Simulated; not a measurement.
**Cr(110) / 4 layers V(110) / Cr(110): conductance against the thread count**

A convergence study of Cr(110) / 4 layers V(110) / Cr(110) over the thread count.

Method: plane-wave DFT, PBE, PAW files; ballistic transport by layer matching (Landauer), zero bias.

**1. The starting structure**

The cell holds 12 atoms: 8 Cr and 4 V. Its edges and angles: a = 2.498 Å, b = 2.498 Å, c = 25.737 Å, α = 90.0°, β = 90.0°, γ = 109.5°. It derives from Cr and V. Regions: lead, 8 atoms (8 Cr); films, 4 atoms (4 V). The structure is stacked along c, and the current runs across the ab planes.

**2. Rung 1**

This rung of a ladder sets the thread count to 1. Energies from -0.27 to 0.27 eV in steps of 0.036 eV cover the slope of the Fermi function at 300 K, so the program can form a conductance.

input.yaml reads:

```yaml
crystal:
  lattice:
    - [1.44195, -2.0392252463, 0.0]
    - [1.44195, 2.0392252463, 0.0]
    - [0.0, 0.0, 25.7368492567]
  atoms:
    - { symbol: Cr, position: [0.0, 0.0, 0.0396168394] }
    - { symbol: Cr, position: [0.5, 0.5, 0.1188505181] }
    - { symbol: Cr, position: [0.0, 0.0, 0.1980841969] }
    - { symbol: Cr, position: [0.5, 0.5, 0.2773178757] }
    - { symbol: V, position: [0.0, 0.0, 0.3627010363] }
    - { symbol: V, position: [0.5, 0.5, 0.4542336788] }
    - { symbol: V, position: [0.0, 0.0, 0.5457663212] }
    - { symbol: V, position: [0.5, 0.5, 0.6372989637] }
    - { symbol: Cr, position: [0.0, 0.0, 0.7226821243] }
    - { symbol: Cr, position: [0.5, 0.5, 0.8019158031] }
    - { symbol: Cr, position: [0.0, 0.0, 0.8811494819] }
    - { symbol: Cr, position: [0.5, 0.5, 0.9603831606] }
kpoints:
  mp_grid: { grid: [13, 13, 1] }
hamiltonian:
  xc: pbe
scf:
  occupations: { method: fermi_dirac, width: 0.1 }
output:
  transmission:
    leads: [[0, 1]]
    kmesh: [20, 20]
    e_range: [-0.27, 0.27]
    de: 0.036
```

Command:

```sh
$ dft run input.yaml --threads 1 --pin off --max-ram 12288MiB --backend cpu --events-out ev --progress --plain --runs-dir out
```

Numbers of over 12 decimals in the logs are rounded to 6 here.

What it wrote:

```text
Engine: dft, x86_64-unknown-linux-gnu
Pseudopotentials: kind: paw
Pseudopotential: Cr, paw, valence charge 14, recommended cutoff 420 eV (normal), Cr.paw
Pseudopotential: V, paw, valence charge 13, recommended cutoff 420 eV (normal), V.paw
Functional definition: PBE
  parameter kappa = 0.804
  parameter beta = 0.066725
  exchange = pbe_x(kappa = kappa, mu = beta*pi^2/3)
  correlation = pbe_c(beta = beta)
Crystal: 12 atoms, lattice volume = 151.356 Å³
Basis set: ecut = 420 eV, 2933 PW (Γ)
Bands: 99, of which v1, the nominal top of the filled ones, is band 82 counted from 1 (81 counted from 0)
Symmetry: 8 space group operations
Space group: Cmme (ITA 67), of the structure as read, at distance tolerance 5.3e-5 Å
k-points: 49 of 169
Non-local potential: Cr, projectors of the file, l = 0: 3, l = 1: 2, l = 2: 3, l = 3: 1
Non-local potential: V, projectors of the file, l = 0: 3, l = 1: 2, l = 2: 3, l = 3: 1
PAW form: soft (Blöchl's): semilocal exchange-correlation on the pseudo side does not see the compensation charge
PAW one-centre angular grid: Cr, 590 points (default); XC on 64 Gauss nodes
PAW one-centre angular grid: V, 590 points (default); XC on 64 Gauss nodes
Initial density: superposition of atomic densities (neutral atoms: chi_scale 0, normalization atom), corrected by the library's trained network
Initial wavefunctions: pseudopotential atomic-orbital guess
Functional: x = pbe(κ = 0.804, μ = 0.219515), c = pbe(β = 0.066725)
SCF iter   1: F=—  HF=-38671.790698 eV  |F-HF|=—  |Δ(HF+E_count)|=         —  Δρ=2.62e-2  dr2=4.45e1  ethr=1.77e-3  ⟨swp⟩=4.9  Hψ=15683  notcnv=0
preconditioner: auto → Kerker (q_TF=auto, 2.765 Å⁻¹)  [metal: Δε(μ)=0.004 eV  Ē_g=3.229 eV  σ=0.100 eV  W_gap=0.01  n_scr=42 (ndim 8)  ℏωp=24.9 eV  f_vac=0.000  D(μ)=9.44/eV (n_scr^D=116)]
SCF iter   2: F=—  HF=-38671.650931 eV  |F-HF|=—  |Δ(HF+E_count)|=   1.40e-1  Δρ=1.17e-2  dr2=1.34e1  ethr=1.77e-3  ⟨swp⟩=1.9  Hψ=5919  notcnv=0
SCF iter   3: F=—  HF=-38671.585982 eV  |F-HF|=—  |Δ(HF+E_count)|=   6.49e-2  Δρ=2.24e-3  dr2=4.41e-1  ethr=1.77e-3  ⟨swp⟩=2.0  Hψ=5581  notcnv=0
SCF iter   4: F=—  HF=-38671.583121 eV  |F-HF|=—  |Δ(HF+E_count)|=   2.86e-3  Δρ=9.58e-4  dr2=7.45e-3  ethr=2.69e-4  ⟨swp⟩=1.2  Hψ=5578  notcnv=0
SCF iter   5: F=—  HF=-38671.582730 eV  |F-HF|=—  |Δ(HF+E_count)|=   3.91e-4  Δρ=3.87e-4  dr2=3.19e-3  ethr=4.54e-6  ⟨swp⟩=2.0  Hψ=5951  notcnv=0
SCF iter   6: F=—  HF=-38671.582702 eV  |F-HF|=—  |Δ(HF+E_count)|=   2.85e-5  Δρ=1.08e-4  dr2=2.26e-4  ethr=1.95e-6  ⟨swp⟩=1.0  Hψ=4956  notcnv=0
SCF iter   7: F=—  HF=-38671.582698 eV  |F-HF|=—  |Δ(HF+E_count)|=   3.65e-6  Δρ=4.36e-5  dr2=8.52e-6  ethr=1.38e-7  ⟨swp⟩=1.2  Hψ=4921  notcnv=0
SCF iter   8: F=—  HF=-38671.582692 eV  |F-HF|=—  |Δ(HF+E_count)|=   6.27e-6  Δρ=1.42e-5  dr2=6.36e-6  ethr=5.19e-9  ⟨swp⟩=2.0  Hψ=6532  notcnv=0
SCF iter   9: F=—  HF=-38671.582692 eV  |F-HF|=—  |Δ(HF+E_count)|=   3.29e-8  Δρ=4.51e-6  dr2=6.20e-7  ethr=3.88e-9  ⟨swp⟩=1.0  Hψ=4881  notcnv=0
SCF iter  10: F=-38671.582692 eV  HF=-38671.582692 eV  |F-HF|=1.19e-8  |Δ(HF+E_count)|=   5.44e-9  Δρ=9.10e-7  dr2=1.24e-8  ethr=6.10e-11  ⟨swp⟩=4.6  Hψ=10514  notcnv=0
SCF 1 converged in 10 iterations: F = -38671.582692 eV  dr2 = 1.24e-8
  greatest PAW one-centre occupation: 1.000 electrons in one spin orbital (limit 2), on the Cr atom at site 11 (counted from 0), in its partial waves of l = 0
transmission: 368 of 3663 steps passed
transmission: 733 of 3663 steps passed
[...]
transmission: 3663 of 3663 steps passed
SCF converged after 10 iterations
Free energy (F): -38671.582692 eV
Harris-Foulkes:  -38671.582692 eV  (|F-HF|=1.19e-8)
Internal energy: -38671.220478 eV  (E = F + TS)
E sigma→0 (E₀):  -38671.401585 eV
Entropy (-TS):   -0.362213 eV (-30.184 meV/atom)
Fermi energy:    17.630345 eV
--- Per-component energies (eV) ---
  E_band       = -1869.724437
  E_kinetic    = 4083.069225
  E_local      = -17559.476127  (includes V_loc(G=0)·N_el)
  E_nonlocal   = 443.095468
  E_hartree    = 7976.316932
  E_xc         = -1640.253271
  E_vxc        = -2088.320217  (∫ρ·V_xc dr)
  E_paw        = -14006.910761  (= ΣΔE_a)
  E_vpaw       = -2700.725711  (= ΣTr[D̂ρ^β])
  E_aug_tail   = 0.004120  (compensation charges beyond the density's cutoff)
  E_ewald      = -17967.066064
  E_smearing   = -0.362213  (= −TS)
  E_closure    = 0.000000  (closes the sum)
  Σ components = -38671.582692   (vs F -38671.582692, Δ=0.00e0)
--- Band table (eV; the first three rows and the last of 49) ---
  k-point 0: bands = [... 78 lower, 17.0552, 17.1742, 17.2082, 17.2367, 17.4030, 17.4766, 17.5836, 17.8661, ... 13 higher]
  k-point 1: bands = [... 78 lower, 17.0945, 17.1867, 17.1900, 17.2590, 17.3362, 17.4462, 17.4885, 17.7144, ... 13 higher]
  k-point 2: bands = [... 78 lower, 16.9336, 17.0154, 17.1072, 17.1190, 17.2662, 17.4774, 17.5155, 17.8836, ... 13 higher]
  k-point 48: bands = [... 78 lower, 18.0704, 18.0968, 18.3727, 18.4451, 18.6807, 18.7731, 18.8264, 18.8639, ... 13 higher]
--- Transmission ---
  basis      : 51 plane waves across, 33 finite elements along
  points     : 111, standing for a mesh of 20 x 20
  filling    : by the input's occupations and mesh, since the crystals that have channels conduct as metals do. If one of these is a semiconductor, that mesh has misplaced its level
  energies   : 16 from -0.270000 to 0.270000 eV about the Fermi level, 0.036000 eV apart; the leads are filled to 0.000000 eV, and channels, transmission and decay are at 0.018000 eV
  crystal 0  : Cr1, at the sites [0, 1], period 2.0392 Å, over 16.31 Å; its Hamiltonian steps by up to 12.3 meV
    offset         : up to 0.0000 Å between an atom of the period and one for which it stands
    filled         : 22.5 meV under the level at which it is neutral
    channels       : 9.250000e-1 a spin
    conductance    : 1.1247e15 S/m² at 300 K; may be off by some 0.1 % by where its bands' edges are placed, 12.8 % from the k-mesh, 3.9 % from the distance to neutral
    slowest decay  : 0.0663 /Å at (0.4500, 0.1000)
  junction   : crystal 0 to crystal 0, 0.70 to 24.40 Å
    transmission   : 3.670705e-1 a spin
    conductance    : 4.9920e14 S/m² at 300 K (4.8459e14 on every other point, 4.9862e14 on every other energy)
    error estimate : 0.1 % from the energy spacing and 0.5 % from band edges of the leads and from resonances (wavevectors taken as independent; lower de), 18.1 % from the k-mesh, 7.8 % from the steps of its leads' Hamiltonians or their offsets (lay more layers), 0.1 % from the distance to neutral
    resistance     : 1.1135e-3 Ω µm² beyond half of each lead's own
```

The job ended after 1.9 min (1 thread of Intel Xeon Platinum 8488C (Sapphire Rapids), shared host; peak memory 0.83 GiB).

In the SCF lines HF is the Harris–Foulkes energy and dr2 the Hartree energy of the density residual, in eV; the loop may stop once dr2 is under the threshold and the program's other checks hold. Hψ counts applications of the Hamiltonian.

This run has no spin polarisation, although Cr and V can carry a moment.

This step gave:

| Item | Value |
| --- | --- |
| free energy | -38671.5827 eV |
| energy at zero smearing | -38671.4016 eV |
| Fermi energy | 17.63 eV |
| cell area | 5.881 Å² |
| step of the lead's potential | 12.3 meV |
| ballistic conductance of the lead | 1.12e15 S/m² |
| estimated errors of the lead's conductance | 0.1, 12.8, 3.9 % (band edges, k-mesh, distance from neutral) |
| lead conductance per cell | 0.8537 G₀ |
| conductance of the junction | 4.99e14 S/m² |
| junction conductance per cell | 0.3789 G₀ |
| estimated errors of the junction's conductance | 0.1, 0.5, 18.1, 7.8, 0.1 % (energy step, band edges, k-mesh, leads' steps, distance from neutral) |
| area resistance that the stack adds (contact term taken off, spin by spin) | 1.113 fΩ m² |

Per spin. The transmission, zone mean by energy, zero at the Fermi level:

```csv
energy (eV),"transmission, zone mean"
-0.270,0.371
-0.234,0.400
-0.198,0.377
-0.162,0.370
-0.126,0.394
-0.090,0.385
-0.054,0.392
-0.018,0.378
0.018,0.367
0.054,0.385
0.090,0.396
0.126,0.388
0.162,0.380
0.198,0.382
0.234,0.398
0.270,0.397
```

Per spin. Table of open channels, zone mean, lead by energy, zero at the Fermi level:

```
energy (eV)  open channels, zone mean, lead
     -0.270                           0.865
     -0.234                           0.835
     -0.198                           0.805
     -0.162                           0.785
     -0.126                           0.775
     -0.090                            0.77
     -0.054                            0.77
     -0.018                           0.765
      0.018                           0.925
      0.054                           0.925
      0.090                           0.945
      0.126                           0.975
      0.162                           0.985
      0.198                            0.98
      0.234                           0.975
      0.270                            1.08
```

Transmission over k1 and k2. At -0.0180 eV from the Fermi level (the log's summary may quote the solved energy on the other side of it).

Ten even steps from '_' (0.00) to '@' (2.00):
```
@@@@**::..________**####________==++==@@
****--..==__________++++________++++====
==::..__::::____________________====++++
__..==::__--________________....====++==
______::--====..________________..______
__________==++--____________==__..______
__________..--____--::--==--____________
__________________--__..--==____________
##**__________----....__..--________++##
####++________::__......__::________++##
####++________--..__....----__________**
______________==--..__--________________
______________--==--::--____--..________
________..__==____________--++==________
________..________________..====--::____
__==++====....________________--__::==..
==++++====____________________::::__..::
**====++++________++++__________==..--**
@@@@==++==________####**________..::**@@
@@@@**==__________######__________==**@@
```
Columns: k1 (b1) from -0.5 to 0.45; rows upwards: k2 (b2) from -0.5 to 0.45.

The lead's potential steps by 12 meV from period to period, small in itself. The program estimates the junction's conductance to 18 % from the k-mesh, 0.1 % from the leads' distance from neutral and 7.8 % from their steps.

By hand: 1/G − 1/G_lead = 1/0.4992 − 1/1.125 = 1.11 fΩ m² with G in 10¹⁵ S/m².

**3. Rung 2**

This rung of a ladder sets the thread count to 2.

input.yaml is that of step 2.

Command:

```sh
$ dft run input.yaml --threads 2 --pin off --max-ram 12288MiB --backend cpu --events-out ev --progress --plain --runs-dir out
```

What it wrote:

```text
[...]
Crystal: 12 atoms, lattice volume = 151.356 Å³
Basis set: ecut = 420 eV, 2933 PW (Γ)
Bands: 99, of which v1, the nominal top of the filled ones, is band 82 counted from 1 (81 counted from 0)
Symmetry: 8 space group operations
[...]
k-points: 49 of 169
[...]
--- Transmission ---
  basis      : 51 plane waves across, 33 finite elements along
  points     : 111, standing for a mesh of 20 x 20
[...]
filled         : 22.5 meV under the level at which it is neutral
    channels       : 9.250000e-1 a spin
[...]
slowest decay  : 0.0663 /Å at (0.4500, 0.1000)
  junction   : crystal 0 to crystal 0, 0.70 to 24.40 Å
    transmission   : 3.670705e-1 a spin
[...]
resistance     : 1.1135e-3 Ω µm² beyond half of each lead's own
[key lines of the parts left out:]
SCF converged after 10 iterations
Free energy (F): -38671.582692 eV
Fermi energy:    17.630345 eV
```

It took 62 s on 2 threads; peak memory 0.9 GiB.

The conductance of the junction is 5.0e14 S/m², 0 % under the 5.0e14 S/m² of the last finished run, within the error estimates, leads' steps apart, of 18 and 18 %.

**4. Rung 3**

This rung of a ladder sets the thread count to 4.

input.yaml is that of step 3.

Command:

```sh
$ dft run input.yaml --threads 4 --pin off --max-ram 12288MiB --backend cpu --events-out ev --progress --plain --runs-dir out
```

What it wrote:

```text
[...]
Crystal: 12 atoms, lattice volume = 151.356 Å³
Basis set: ecut = 420 eV, 2933 PW (Γ)
Bands: 99, of which v1, the nominal top of the filled ones, is band 82 counted from 1 (81 counted from 0)
Symmetry: 8 space group operations
[...]
k-points: 49 of 169
[...]
--- Transmission ---
  basis      : 51 plane waves across, 33 finite elements along
  points     : 111, standing for a mesh of 20 x 20
[...]
filled         : 22.5 meV under the level at which it is neutral
    channels       : 9.250000e-1 a spin
[...]
slowest decay  : 0.0663 /Å at (0.4500, 0.1000)
  junction   : crystal 0 to crystal 0, 0.70 to 24.40 Å
    transmission   : 3.670705e-1 a spin
[...]
resistance     : 1.1135e-3 Ω µm² beyond half of each lead's own
[key lines of the parts left out:]
SCF converged after 10 iterations
Free energy (F): -38671.582692 eV
Fermi energy:    17.630345 eV
```

It took 33 s on 4 threads; peak memory 1 GiB.

The conductance of the junction is 5.0e14 S/m², 0 % under the 5.0e14 S/m² of the last finished run, within the error estimates, leads' steps apart, of 18 and 18 %.

**5. Rung 4**

This rung of a ladder sets the thread count to 8.

input.yaml is that of step 4.

Command:

```sh
$ dft run input.yaml --threads 8 --pin off --max-ram 12288MiB --backend cpu --events-out ev --progress --plain --runs-dir out
```

What it wrote:

```text
[...]
Crystal: 12 atoms, lattice volume = 151.356 Å³
Basis set: ecut = 420 eV, 2933 PW (Γ)
Bands: 99, of which v1, the nominal top of the filled ones, is band 82 counted from 1 (81 counted from 0)
Symmetry: 8 space group operations
[...]
k-points: 49 of 169
[...]
--- Transmission ---
  basis      : 51 plane waves across, 33 finite elements along
  points     : 111, standing for a mesh of 20 x 20
[...]
filled         : 22.5 meV under the level at which it is neutral
    channels       : 9.250000e-1 a spin
[...]
slowest decay  : 0.0663 /Å at (0.4500, 0.1000)
  junction   : crystal 0 to crystal 0, 0.70 to 24.40 Å
    transmission   : 3.670705e-1 a spin
[...]
resistance     : 1.1135e-3 Ω µm² beyond half of each lead's own
[key lines of the parts left out:]
SCF converged after 10 iterations
Free energy (F): -38671.582692 eV
Fermi energy:    17.630345 eV
```

Wall time 20 s (8 threads); peak memory 1.3 GiB.

Per spin. The transmission, zone mean by energy, zero at the Fermi level:

| energy (eV) | transmission, zone mean |
| --- | --- |
| -0.270 | 0.371 |
| -0.234 | 0.400 |
| -0.198 | 0.377 |
| -0.162 | 0.370 |
| -0.126 | 0.394 |
| -0.090 | 0.385 |
| -0.054 | 0.392 |
| -0.018 | 0.378 |
| 0.018 | 0.367 |
| 0.054 | 0.385 |
| 0.090 | 0.396 |
| 0.126 | 0.388 |
| 0.162 | 0.380 |
| 0.198 | 0.382 |
| 0.234 | 0.398 |
| 0.270 | 0.397 |

The conductance of the junction is 5.0e14 S/m², 0 % under the 5.0e14 S/m² of the last finished run, within the error estimates, leads' steps apart, of 18 and 18 %.

**6. Cost and result by level**

Times are wall times on the hardware named with each run. The runs compared:

```
no.  rung  conductance of the junction (S/m²)  area resistance that the stack adds (contact term taken off, spin by spin) (fΩ m²)     time  memory (GiB)
  1     1                             4.99e14                                                                               1.113  1.9 min          0.83
  2     2                             4.99e14                                                                               1.113     62 s          0.90
  3     4                             4.99e14                                                                               1.113     33 s           1.0
  4     8                             4.99e14                                                                               1.113     20 s           1.3
```

The runs together. Transmission, zone mean, 1 = 2 = 4 = 8 against energy, zero at the Fermi level:

```csv
energy (eV),"transmission, zone mean, 1 = 2 = 4 = 8"
-0.270,0.371
-0.234,0.400
-0.198,0.377
-0.162,0.370
-0.126,0.394
-0.090,0.385
-0.054,0.392
-0.018,0.378
0.018,0.367
0.054,0.385
0.090,0.396
0.126,0.388
0.162,0.380
0.198,0.382
0.234,0.398
0.270,0.397
```

**7. Results**

| Property | Result |
| --- | --- |
| conductance, thread count 1 | 0.4992×10¹⁵ S/m² |
| conductance, thread count 2 | 0.4992×10¹⁵ S/m² |
| conductance, thread count 4 | 0.4992×10¹⁵ S/m² |
| conductance, thread count 8 | 0.4992×10¹⁵ S/m² |

What this shows: Over the ladder the conductance spans 0 %. From 1 to 8 threads the wall time goes from 1.9 min to 20 s, a factor of 5.8; the host was shared, so this is rough. The conductance moves by 0 % at most.

[Logs are printed without paths, hosts, clocks, repeated set-up lines and the standing remarks that a program may print on its own settings, such as how far it seeks lower states.]

[Hosts, paths, dates, database ids (printed as entryN), source tags and the programs' standing remarks are cut or masked in the printed files.]
